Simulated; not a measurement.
# Simulated STM of Pd(331), part 2 of 3

What would an STM show on Pd(331) at several biases?

Plane-wave DFT, PBE, built-in PAW (the session's first sound run).

So far, work function, upper face (eV): step 2 (relaxation) 4.91.

## (3) Images and spectra

This step: plane-wave DFT, PBE, built-in PAW; Tersoff-Hamann images.

In the Tersoff-Hamann model the current follows the density of the states between the Fermi level and the bias, at the tip's place. That density is a faint tail, so the mesh is dense, empty bands are added and converged tightly, and narrow windows give the spectrum.

input.yaml reads:

```yaml
crystal:
  lattice:
    - [2.75064538, 0.0, 0.0]
    - [-1.37532269, 5.99489262, 0.0]
    - [0.0, 0.0, 25.9242720476]
  atoms:
    - { symbol: Pd, position: [0.05263158, 0.10526316, 0.327878059] }
    - { symbol: Pd, position: [0.736842105, 0.47368421, 0.3623024472] }
    - { symbol: Pd, position: [0.42105263, 0.84210526, 0.3967268354] }
    - { symbol: Pd, position: [0.1060144802, 0.2120967174, 0.4332341149] }
    - { symbol: Pd, position: [0.7925330259, 0.5847078424, 0.4684521048] }
    - { symbol: Pd, position: [0.4772557845, 0.9538834901, 0.5039140723] }
    - { symbol: Pd, position: [0.1612885707, 0.3215976951, 0.5392704167] }
    - { symbol: Pd, position: [0.847597516, 0.6938730468, 0.5740168541] }
    - { symbol: Pd, position: [0.5345721773, 0.0678345654, 0.6117612753] }
    - { symbol: Pd, position: [0.2145527901, 0.4279450473, 0.6459017831] }
    - { symbol: Pd, position: [0.8979865697, 0.7951598091, 0.6770359048] }
kpoints:
  mp_grid: { grid: [22, 10, 1] }
hamiltonian:
  xc: pbe
scf:
  occupations: { method: fermi_dirac, width: 0.05 }
  convergence: { dr2_threshold: 1.0e-09 }
  n_extra_bands: 23
efield:
  axis: 3
  dipole_correction: true
  ramp_position: 0.97
  ramp_width: 0.06
output:
  band_densities:
    - { e_range: [-0.3, 0] }
    - { e_range: [-1.0, 0] }
    - { e_range: [-2.0, 0] }
    - { e_range: [0, 0.3] }
    - { e_range: [0, 1.0] }
    - { e_range: [0, 2.0] }
    - { e_range: [-2.0, -1.8] }
    - { e_range: [-1.8, -1.6] }
    - { e_range: [-1.6, -1.4] }
    - { e_range: [-1.4, -1.2] }
    - { e_range: [-1.2, -1.0] }
    - { e_range: [-1.0, -0.8] }
    - { e_range: [-0.8, -0.6] }
    - { e_range: [-0.6, -0.4] }
    - { e_range: [-0.4, -0.2] }
    - { e_range: [-0.2, 0.0] }
    - { e_range: [0.0, 0.2] }
    - { e_range: [0.2, 0.4] }
    - { e_range: [0.4, 0.6] }
    - { e_range: [0.6, 0.8] }
    - { e_range: [0.8, 1.0] }
    - { e_range: [1.0, 1.2] }
    - { e_range: [1.2, 1.4] }
    - { e_range: [1.4, 1.6] }
    - { e_range: [1.6, 1.8] }
    - { e_range: [1.8, 2.0] }
  band_residual_tolerance: 0.0001
  dos: { projected: true, e_range: [-5, 4] }
  write_potential: true
  write_density: true
  volumetric_format: npy
```

Command:

```sh
> dft run input.yaml --threads 4 --pin off --max-ram 6144MiB --backend cpu --events-out ev --progress --plain --runs-dir out
```

Numbers of over 12 decimals in the logs are rounded to 6 here.

Output:

```text
[...]
Crystal: 11 atoms, lattice volume = 427.487 Å³
Basis set: ecut = 420 eV, 8375 PW (Γ)
Bands: 122, of which v1, the nominal top of the filled ones, is band 99 counted from 1 (98 counted from 0)
Symmetry: 1 space group operations
[...]
k-points: 112 of 220 (time reversal used)
[...]
SCF iter   1: F=—  HF=-76698.276195 eV  |F-HF|=—  |Δ(HF+E_count)|=         —  Δρ=1.16e-2  dr2=4.16e0  ethr=1.77e-3  p=-0.003 e·Å  D=-1.44e-3 V/Å  ΔV_dip=0.04 eV  dr2_dipole=3.65e-2  V_vac-E_F(+/−)=4.69/4.65 eV  ⟨swp⟩=7.8  Hψ=59319  notcnv=0  defer=538
[...]
SCF iter  14: F=-76698.201798 eV  HF=-76698.201798 eV  |F-HF|=4.98e-9  |Δ(HF+E_count)|=   4.71e-9  Δρ=3.11e-7  dr2=5.34e-10  ethr=1.00e-12  p=-0.001 e·Å  D=-5.09e-4 V/Å  ΔV_dip=0.01 eV  dr2_dipole=7.41e-13  V_vac-E_F(+/−)=4.93/4.92 eV  ⟨swp⟩=18.5  Hψ=71822  notcnv=0
SCF 1 converged in 14 iterations: F = -76698.201798 eV  dr2 = 5.34e-10
[...]
WARN: The output density's exchange-correlation potential varies sharply where the density is thin. Do not read a vacuum level from v_tot or v_xc, or from such a field of the output density. On a cell that repeats whose density bears no net charge and no dipole along the vacuum's axis use v_es (v_loc + v_h of the components); under efield.dipole_correction with no amplitude use v_es + v_field, which holds any externa [...]
SCF converged after 14 iterations
Free energy (F): -76698.201798 eV
[...]
Internal energy: -76697.987128 eV  (E = F + TS)
E sigma→0 (E₀):  -76698.094463 eV
Entropy (-TS):   -0.214670 eV (-19.515 meV/atom)
Fermi energy:    4.440446 eV
Dipole field:    D = -0.000510 V/Å  (p = -0.001205 e·Å, saw-weighted, corrected)
Work function:   Φ+ = 4.9341 eV   Φ− = 4.9209 eV
[...]
--- Band table (eV; the first three rows and the last of 112) ---
  k-point 0: bands = [... 95 lower, 4.1411, 4.2826, 4.3863, 4.4410, 4.4698, 4.5655, 4.5864, 4.5906, ... 19 higher]
  k-point 1: bands = [... 95 lower, 4.1278, 4.2277, 4.2867, 4.3721, 4.4303, 4.4718, 4.5674, 4.5917, ... 19 higher]
  k-point 2: bands = [... 95 lower, 4.0314, 4.0889, 4.2764, 4.2997, 4.3327, 4.4278, 4.4869, 4.5631, ... 19 higher]
  k-point 111: bands = [... 95 lower, 4.5617, 4.5859, 4.6107, 4.6818, 6.4829, 6.9023, 6.9694, 7.4030, ... 19 higher]
--- Band densities, each state counted as filled ---
  window                                       electrons  max residual (eV)  cut levels
  e_range: [-0.3, 0]                            8.863636             4.5e-6           0
  e_range: [-1, 0]                             26.600000             4.5e-6           0
  e_range: [-2, 0]                             48.927273             4.5e-6           0
  e_range: [0, 0.3]                             4.827273             2.2e-5           0
  e_range: [0, 1]                               6.963636             5.0e-5           0
  e_range: [0, 2]                               9.918182             5.0e-5           0
  e_range: [-2, -1.8]                           4.745455             2.6e-6           0
  e_range: [-1.8, -1.6]                         4.218182             2.6e-6           0
  e_range: [-1.6, -1.4]                         4.536364             2.3e-6           0
  e_range: [-1.4, -1.2]                         4.963636             2.6e-6           0
  e_range: [-1.2, -1]                           3.863636             2.6e-6           0
  e_range: [-1, -0.8]                           5.081818             2.6e-6           0
  e_range: [-0.8, -0.6]                         5.072727             2.6e-6           0
  e_range: [-0.6, -0.4]                         4.827273             2.6e-6           0
  e_range: [-0.4, -0.2]                         5.545455             2.6e-6           0
  e_range: [-0.2, 0]                            6.072727             4.5e-6           0
  e_range: [0, 0.2]                             4.127273             2.2e-5           0
  e_range: [0.2, 0.4]                           1.063636             2.0e-5           0
  e_range: [0.4, 0.6]                           0.490909             1.9e-5           0
  e_range: [0.6, 0.8]                           0.600000             3.3e-5           0
  e_range: [0.8, 1]                             0.681818             5.0e-5           0
  e_range: [1, 1.2]                             0.481818             3.9e-5           0
  e_range: [1.2, 1.4]                           0.581818             2.1e-5           0
  e_range: [1.4, 1.6]                           0.600000             3.3e-5           0
  e_range: [1.6, 1.8]                           0.636364             5.0e-5           0
  e_range: [1.8, 2]                             0.654545             3.3e-5           0
```

Run time: 9.1 min. Hardware: 4 threads of Arm Neoverse N1, shared host; peak memory 5.5 GiB; 36 min of CPU time.

Numbers from this step:

- energy at zero smearing: -76698.0945 eV
- work function, upper face: 4.934 eV
- dipole along the normal: -0.001205 e·Å
- decay constant at -0.3 V: 1.258 Å⁻¹
- decay constant at -1 V: 1.271 Å⁻¹
- decay constant at -2 V: 1.299 Å⁻¹
- decay constant at +0.3 V: 1.231 Å⁻¹
- decay constant at +1 V: 1.100 Å⁻¹
- decay constant at +2 V: 0.9948 Å⁻¹

Tip height over the top atom over a1 and a2. Constant current at the density 1.149e-04 e/Å^3, sample bias +0.3 V.

Ten even steps from '_' (1.78 Å) to '@' (2.87 Å):
```
%%%%##########**************##########%%
%%%%%%%%%%%%################%%%%%%%%%%%%
@@@@@@@@%%%%%%%%######%%%%%%%%@@@@@@@@@@
@@@@@@@@@@%%%%%%%%%%%%%%%%@@@@@@@@@@@@@@
@@@@@@@@@@%%%%%%%%%%%%%%@@@@@@@@@@@@@@@@
@@@@@@@@%%%%%%%%%%%%%%%%@@@@@@@@@@@@@@@@
@@@@%%%%%%%%%%%%%%%%%%%%%%@@@@@@@@@@@@@@
%%%%%%%%############%%%%%%%%%%%%@@@@%%%%
##########******############%%%%%%%%%%%%
**************************############**
++++++++++++++++++++++++++++++++++++++++
========================================
----------------------------------------
::::::::::::::::::::::::::......::::::::
....::::::::............................
..................__________________....
..............__________________________
............__________________________..
..................______________........
----------::::::::::........::::::::::--
==============------------------========
********++++++++============++++++++****
##########********++++++********########
```
Columns: a1 from 0 to 0.95; rows upwards: a2 from 0 to 0.978.

Tip height over the top atom over a1 and a2. Constant current at the density 3.010e-06 e/Å^3, sample bias +0.3 V.

Values in Å, 12 rows by 16 columns, each cell a mean:
```
4.13 4.13 4.12 4.11 4.10 4.09 4.09 4.08 4.08 4.08 4.09 4.10 4.11 4.12 4.13 4.13
4.21 4.21 4.20 4.19 4.18 4.17 4.17 4.17 4.17 4.17 4.18 4.19 4.20 4.21 4.21 4.21
4.23 4.23 4.22 4.21 4.20 4.20 4.19 4.19 4.20 4.21 4.22 4.22 4.23 4.24 4.24 4.24
4.20 4.19 4.18 4.17 4.17 4.16 4.16 4.17 4.17 4.18 4.19 4.20 4.20 4.21 4.21 4.20
4.10 4.10 4.09 4.08 4.08 4.08 4.08 4.09 4.09 4.10 4.11 4.11 4.12 4.12 4.12 4.11
3.96 3.95 3.95 3.94 3.94 3.94 3.95 3.95 3.96 3.96 3.97 3.97 3.97 3.97 3.97 3.97
3.78 3.78 3.78 3.78 3.78 3.78 3.78 3.78 3.79 3.79 3.79 3.79 3.79 3.79 3.79 3.79
3.63 3.63 3.63 3.63 3.63 3.63 3.63 3.63 3.63 3.63 3.62 3.62 3.63 3.63 3.63 3.63
3.57 3.58 3.58 3.58 3.57 3.57 3.56 3.56 3.55 3.55 3.55 3.55 3.55 3.56 3.56 3.57
3.67 3.67 3.67 3.67 3.66 3.65 3.64 3.64 3.63 3.63 3.63 3.63 3.64 3.65 3.65 3.66
3.85 3.85 3.85 3.84 3.83 3.82 3.82 3.81 3.80 3.80 3.81 3.81 3.82 3.83 3.84 3.84
4.03 4.03 4.02 4.01 4.00 3.99 3.99 3.98 3.98 3.98 3.98 3.99 4.00 4.01 4.02 4.02
```
Columns: a1 from 0 to 0.95; rows upwards: a2 from 0 to 0.978.

Tip height over the top atom over a1 and a2. Constant current at the density 6.649e-04 e/Å^3, sample bias +1 V.

Ten even steps from '_' (1.87 Å) to '@' (2.83 Å):
```
##############**************############
%%%%%%%%%%%%%%############%%%%%%%%%%%%%%
@@@@@@@@%%%%%%%%%%%%%%%%%%%%%%@@@@@@@@@@
@@@@@@@@@@@@@@@@%%%%@@@@@@@@@@@@@@@@@@@@
@@@@@@@@@@@@@@@@@@@@@@@@@@@@@@@@@@@@@@@@
@@@@@@@@@@@@@@@@@@@@@@@@@@@@@@@@@@@@@@@@
@@@@@@@@@@%%%%%%%%%%@@@@@@@@@@@@@@@@@@@@
%%%%%%%%%%%%%%%%%%%%%%%%%%%%%%@@@@@@@@@@
%%%%####################%%%%%%%%%%%%%%%%
####******************##################
**++++++++++++++++++++******************
========================================
----------------------------------------
::::::::::::::::::::::::::::::::::::::::
....::::::::............................
..................__________________....
________________________________________
________________________________________
..............____________________......
::::::::::::::::................::::::::
========----------------------------====
++++++++++++++++============++++++++++++
######******************************####
```
Columns: a1 from 0 to 0.95; rows upwards: a2 from 0 to 0.978.

Tip height over the top atom over a1 and a2. Constant current at the density 1.337e-05 e/Å^3, sample bias -1 V.

Values in Å, 12 rows by 16 columns, each cell a mean:
```
4.10 4.10 4.10 4.09 4.09 4.08 4.08 4.07 4.07 4.08 4.08 4.08 4.09 4.10 4.10 4.10
4.18 4.18 4.17 4.17 4.16 4.16 4.16 4.16 4.16 4.16 4.16 4.17 4.18 4.18 4.18 4.18
4.21 4.20 4.20 4.19 4.19 4.18 4.18 4.18 4.19 4.19 4.20 4.20 4.21 4.21 4.21 4.21
4.18 4.17 4.17 4.16 4.16 4.16 4.16 4.16 4.16 4.17 4.17 4.18 4.18 4.18 4.18 4.18
4.10 4.09 4.09 4.08 4.08 4.08 4.08 4.08 4.09 4.09 4.10 4.10 4.10 4.10 4.10 4.10
3.97 3.97 3.96 3.96 3.96 3.96 3.96 3.97 3.97 3.97 3.98 3.98 3.98 3.98 3.98 3.97
3.82 3.82 3.82 3.82 3.82 3.82 3.82 3.82 3.83 3.83 3.83 3.83 3.83 3.83 3.83 3.83
3.70 3.70 3.70 3.70 3.70 3.70 3.70 3.70 3.69 3.69 3.69 3.69 3.69 3.69 3.70 3.70
3.64 3.64 3.64 3.64 3.64 3.64 3.63 3.63 3.63 3.63 3.63 3.63 3.63 3.63 3.63 3.64
3.70 3.70 3.70 3.70 3.69 3.69 3.69 3.68 3.68 3.68 3.68 3.68 3.68 3.69 3.69 3.70
3.85 3.85 3.85 3.84 3.84 3.83 3.83 3.82 3.82 3.82 3.82 3.83 3.83 3.84 3.84 3.84
4.01 4.00 4.00 4.00 3.99 3.99 3.98 3.98 3.98 3.98 3.98 3.99 3.99 4.00 4.00 4.00
```
Columns: a1 from 0 to 0.95; rows upwards: a2 from 0 to 0.978.

Density over a1 and a2. Constant height 4 Å over the top atom, sample bias +1 V.

Ten even steps from '_' (1.40 × 1e-5 e/Å³) to '@' (4.25 × 1e-5 e/Å³):
```
++++++++++++++++++++++++++++++++++++++++
##############************##############
%%%%%%%%%%%%%%%%%%%%%%%%%%%%%%%%%%%%%%%%
@@@@@@@@@@@@@@%%%%%%%%@@@@@@@@@@@@@@@@@@
@@@@@@@@@@@@@@@@@@@@@@@@@@@@@@@@@@@@@@@@
@@@@@@@@@@@@@@@@@@@@@@@@@@@@@@@@@@@@@@@@
@@@@@@@@@@%%%%%%%%%%@@@@@@@@@@@@@@@@@@@@
%%%%%%%%%%%%%%%%%%%%%%%%%%%%%%%%%%%%%%%%
####******************##################
++++++++++++++++++++++++++++++++++++++++
========================================
----------------------------------------
..................::::::::::::::::::::::
........................................
________________________________________
________________________________________
________________________________________
________________________________________
________________________________________
........................................
::::::::::::::::::::::::::::::::::::::::
----------------------------------------
++++++++++======================++++++++
```
Columns: a1 from 0 to 0.95; rows upwards: a2 from 0 to 0.978.

The local density of states 4 A over the top atom by energy, zero at the Fermi level; values in e/(Å³ eV):

```
energy (eV)  mean over the cell  over Pd (atom 11)
      -1.90              2.0e-6             2.8e-6
      -1.70              3.9e-6             5.7e-6
      -1.50              6.3e-6             1.0e-5
      -1.30              4.5e-6             7.0e-6
      -1.10              4.8e-6             8.1e-6
      -0.90              9.9e-6             1.5e-5
      -0.70              1.3e-5             2.3e-5
      -0.50              1.6e-5             2.7e-5
      -0.30              1.7e-5             3.0e-5
      -0.10              1.2e-5             2.4e-5
       0.10              1.2e-5             2.3e-5
       0.30              1.9e-5             3.2e-5
       0.50              3.5e-5             5.5e-5
       0.70              2.8e-5             4.3e-5
       0.90              4.0e-5             5.9e-5
       1.10              2.2e-5             3.2e-5
       1.30              3.7e-5             5.8e-5
       1.50              3.9e-5             6.1e-5
       1.70              3.8e-5             6.2e-5
       1.90              2.0e-4             3.0e-4
```

States from 0 to 0.3 eV. Planar mean of the window's density against height over the top atom:

```
height over the top atom (Å)  planar mean of the window's density (e/Å³)
                        1.50                                     0.00119
                        1.75                                      6.7e-4
                        2.00                                      3.8e-4
                        2.25                                      2.1e-4
                        2.50                                      1.1e-4
                        2.75                                      6.3e-5
                        3.00                                      3.5e-5
                        3.25                                      1.9e-5
                        3.50                                      1.0e-5
                        3.75                                      5.6e-6
                        4.00                                      3.0e-6
                        4.25                                      1.6e-6
                        4.50                                      8.7e-7
                        4.75                                      4.7e-7
                        5.00                                      2.5e-7
                        5.25                                      1.4e-7
                        5.50                                      7.3e-8
                        5.75                                      3.9e-8
                        6.00                                      2.1e-8
                        6.25                                      1.2e-8
                        6.50                                      6.2e-9
                        6.75                                      3.4e-9
```

Projected DOS per atom over height of the atomic layer and energy from the Fermi level. Layers: Pd Pd Pd Pd Pd Pd Pd Pd Pd Pd Pd from below.

Ten even steps from '_' (0.01 states/eV) to '@' (3.00 states/eV), each cell a mean:
```
______________________
______________________
______________________
______________________
______________________
______________________
______________________
______________________
______________________
++++++++++**++++++++++
@@%%####**##**####%%@@
@@%%++++++==++++++%%@@
%%**++++******++++**%%
%%****++++++++++****%%
%%##****++++++++****%%
%%%%####%%%%%%####%%%%
++++******##******++++
****##++++++**++##****
--++++++==--==++++++==
::==##%%******##**++--
..--++##########**--..
____::--======--::..__
```
Columns: height of the atomic layer (Å) from 8.5 to 17.6 (not evenly spaced); rows upwards: energy from the Fermi level (eV) from -4.97 to 3.92.

Band density in the cb plane at fractional x = 0.106, with atoms of Pd within 0.2 Å of it.

Values in Å⁻³, 9 rows by 16 columns, each cell a mean:
```
0.00 0.02 0.02 0.02 0.01 0.00 0.03 0.01 0.01 0.01 0.03 0.06 0.01 0.00 0.00 0.00
0.00 0.00 0.00 0.04 0.04 0.00 0.01 0.01 0.05 0.01 0.09 0.16 0.02 0.00 0.00 0.00
0.00 0.00 0.00 0.02 0.02 0.03 0.01 0.02 0.12 0.02 0.03 0.06 0.01 0.00 0.00 0.00
0.00 0.00 0.01 0.01 0.00 0.05 0.02 0.01 0.03 0.01 0.03 0.01 0.00 0.00 0.00 0.00
0.00 0.00 0.02 0.02 0.00 0.01 0.01 0.04 0.01 0.06 0.24 0.03 0.00 0.00 0.00 0.00
0.00 0.00 0.01 0.01 0.04 0.03 0.03 0.30 0.09 0.08 0.29 0.04 0.00 0.00 0.00 0.00
0.00 0.04 0.05 0.01 0.28 0.23 0.04 0.31 0.09 0.01 0.05 0.01 0.00 0.00 0.00 0.00
0.01 0.18 0.33 0.02 0.26 0.19 0.01 0.03 0.01 0.01 0.00 0.00 0.00 0.00 0.00 0.00
0.01 0.14 0.25 0.01 0.03 0.02 0.01 0.00 0.00 0.01 0.00 0.01 0.00 0.00 0.00 0.00
```
Columns run along c (16.0 Å, from fractional 0.25 to 0.87 of the cell), rows up along b (6.2 Å). Atoms in or near the plane, at fractional coordinates: Pd at (0.33, 0.11), Pd at (0.43, 0.21), Pd at (0.54, 0.32).

Band density in the cb plane at fractional x = 0.106, with atoms of Pd within 0.2 Å of it.

Ten steps, logarithmic in the rise over the least value, from '0' (0.0 Å⁻³) to '9' (1.7 Å⁻³), each cell a mean:
```
00134553112211012343210112112344421000000000
00112221134431012343212221114677532000000000
00001111245542011222124442125788642100000000
00000011245532122111246653124777642100000000
00000111223322344311246664113455431000000000
00000122222112455421135553111223211000000000
00001233332102455421122321244322110000000000
00001234432101233211221112577653110000000000
00001123332111111124554203799874210000000000
00001112221133311136886413689974210000000000
00112211111467642258998512578763200000000000
00134554213689863247887411245432100000000000
01257887423699863135675210112211000000000000
01368999622578852112332111111110000000000000
01368998621356531111110112211111100000000000
01357886410122211222100122221122210000000000
```
Columns run along c (16.0 Å, from fractional 0.25 to 0.87 of the cell), rows up along b (6.2 Å). Atoms in or near the plane, at fractional coordinates: Pd at (0.33, 0.11), Pd at (0.43, 0.21), Pd at (0.54, 0.32).

[end of part 2 of 3]

[Logs are printed without paths, hosts, clocks, repeated set-up lines and the standing remarks that a program may print on its own settings, such as how far it seeks lower states.]

[Hosts, paths, dates, database ids (printed as entryN), source tags and the programs' standing remarks are cut or masked in the printed files.]
